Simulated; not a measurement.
## Simulated STM of Pd(322): cost of one run

Plane-wave DFT, LDA, built-in PAW; Tersoff-Hamann images, but for the change named below. The cell holds 20 atoms.

The input, input.yaml:

```yaml
crystal:
  lattice:
    - [2.75064538, 0.0, 0.0]
    - [0.0, 11.34120144, 0.0]
    - [0.0, 0.0, 25.9629040232]
  atoms:
    - { symbol: Pd, position: [0.5, 0.38235294, 0.3273901869] }
    - { symbol: Pd, position: [0.0, 0.17647059, 0.3455596409] }
    - { symbol: Pd, position: [0.5, 0.97058824, 0.3637290949] }
[... 11 atom lines left out ...]
    - { symbol: Pd, position: [0.5, 0.4939666856, 0.5853394854] }
    - { symbol: Pd, position: [0.0, 0.2873859785, 0.6090755301] }
    - { symbol: Pd, position: [0.5, 0.0828320771, 0.6260067365] }
    - { symbol: Pd, position: [0.0, 0.8781943365, 0.6431996399] }
    - { symbol: Pd, position: [0.5, 0.6742784177, 0.6601792334] }
    - { symbol: Pd, position: [0.0, 0.4689011514, 0.6762518161] }
kpoints:
  mp_grid: { grid: [22, 6, 1] }
hamiltonian:
  xc: lda
scf:
  occupations: { method: fermi_dirac, width: 0.05 }
  convergence: { dr2_threshold: 1.0e-09 }
  n_extra_bands: 38
efield:
  axis: 3
  dipole_correction: true
  ramp_position: 0.97
  ramp_width: 0.06
output:
  band_densities: [{ e_range: [-0.5, 0] }, { e_range: [0, 0.5] }]
  write_potential: true
  write_density: true
  volumetric_format: npy
```

The run is started by

```
$ dft run input.yaml --threads 4 --pin off --max-ram 12288MiB --backend cpu --events-out ev --progress --plain --runs-dir out
```

The cutoff in use is 420 eV. For reference, a run of the same kind (20 atoms, 8 k-points, 218 bands and 15,939 plane waves; 16 SCF cycles) took 43 s and 3.8 GiB on the same hardware.

**Question.** How long does this run take on 4 threads of Intel Xeon Platinum 8488C (Sapphire Rapids), shared host, and how much memory does it need?

A cutoff of 420 eV is a sphere of radius 10.5 Å⁻¹, so a cell of 810 Å³ holds about V·G³/6π² = 15,829 plane waves. At two electrons a band, the 360 electrons need 180 bands, and 38 more are carried. Symmetry cuts the 22×6×1 mesh from 132 to 48 points. The run has 48 k-points, 218 bands and 15,939 plane waves. Taking the work of a cycle as k-points × spins × bands × plane waves, that is 6 times the reference, or 4.3 min at the reference's 16 cycles. The run needed 15 SCF cycles, which makes it about 4 min. One copy of the wavefunctions takes 2.5 GiB at 16 bytes a coefficient, against 0.41 GiB in the reference; grids, projectors and work arrays come on top. Measured: about 4.9 min, with a peak of 9.2 GiB. The estimate holds within 25 %.

[Logs are printed without paths, hosts, clocks, repeated set-up lines and the standing remarks that a program may print on its own settings, such as how far it seeks lower states.]

[Hosts, paths, dates, database ids (printed as entryN), source tags and the programs' standing remarks are cut or masked in the printed files.]
